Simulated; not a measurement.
**What do other settings change for B-doped (8,8) carbon nanotube bundle (96 atoms)?**

The cell holds 96 atoms: 79 C and 17 B. Cell: a = 14.150 Å, b = 14.150 Å, c = 7.380 Å, α = 90.0°, β = 90.0°, γ = 120.0°. It derives from C (graphene) and B. Graphene sheet (a = 2.46 Å) rolled into a (8,8) tube of diameter 10.85 Å, 3 periods, hexagonal bundle with 3.3 Å between walls, 17 C replaced by B at random; not relaxed, displaced by a Gaussian of 0.02 Å.

Geometry: as built.

Reference run: Kohn-Sham DFT, PBE+D3(BJ), PAW (set soft_2), plane waves, cutoff 420 eV, k-mesh 1×1×2, gaussian smearing of 0.05 eV.

| Item | Value |
| --- | --- |
| r.m.s. force component | 2.034 eV/Å |
| pressure | 17.26 GPa |
| SCF cycles | 14 |
| time | 37 s on 4 threads of Arm Neoverse V2, shared host |

Q: Estimate how much each variant changes the results, and its time and memory.
- spin polarised
- Γ point alone
- dispersion D3(BJ)+ATM
- functional revPBE+D3(BJ)
- k-mesh 2×2×3
- functional LDA (no dispersion)
- basis.xc_grid = 2

Differences are against the plane-wave reference (Kohn-Sham DFT, PBE+D3(BJ), PAW (set soft_2), plane waves), whose r.m.s. force component is 2.03 eV/Å. Energies are set beside the reference only for runs with its functional, potentials and electron count. Times are for 4 threads of Arm Neoverse V2, shared host. The reference's time includes grids, which some other runs skip.

```
                           run  Δ force, r.m.s. (meV/Å)  share of r.m.s. force (%)  Δ energy (meV/atom)  Δ pressure (GPa)  cycles     time  host memory (GiB)
                     reference                        -                          -                    -                 -      14     37 s                3.6
                spin polarised                     15.0                      0.740              -0.0224            0.0095      61    3 min                5.7
                 Γ point alone                      588                       28.9                -11.5            -0.418      19     19 s                1.4
         dispersion D3(BJ)+ATM                     1.08                     0.0529                    -            0.0589      14     43 s                3.6
      functional revPBE+D3(BJ)                     37.8                       1.86                    -              1.49      14     42 s                3.6
                  k-mesh 2×2×3                      175                       8.63                 1.67             0.249      14  3.8 min                6.5
functional LDA (no dispersion)                     78.9                       3.88                    -             -4.64      15     42 s                3.5
             basis.xc_grid = 2                        0                          0                    0                 0      14     42 s                3.6
```

Basis.xc_grid = 2 had no effect here: forces stay within 0.002 meV/Å and the energy within 0.002 meV/atom. Among the changes of functional, dispersion, potentials or spin set against this reference, functional LDA (no dispersion) moves the forces most, by 79 meV/Å r.m.s. (3.9 %). Among numerical settings that move the forces the force difference runs from 175 meV/Å (k-mesh 2×2×3) to 588 meV/Å (Γ point alone). The tighter setting k-mesh 2×2×3 moves forces by 8.6 %, so the reference isn't converged in that respect. The electron count is odd and the run has no spin polarisation.

[Logs are printed without paths, hosts, clocks, repeated set-up lines and the standing remarks that a program may print on its own settings, such as how far it seeks lower states.]

[Hosts, paths, dates, database ids (printed as entryN), source tags and the programs' standing remarks are cut or masked in the printed files.]
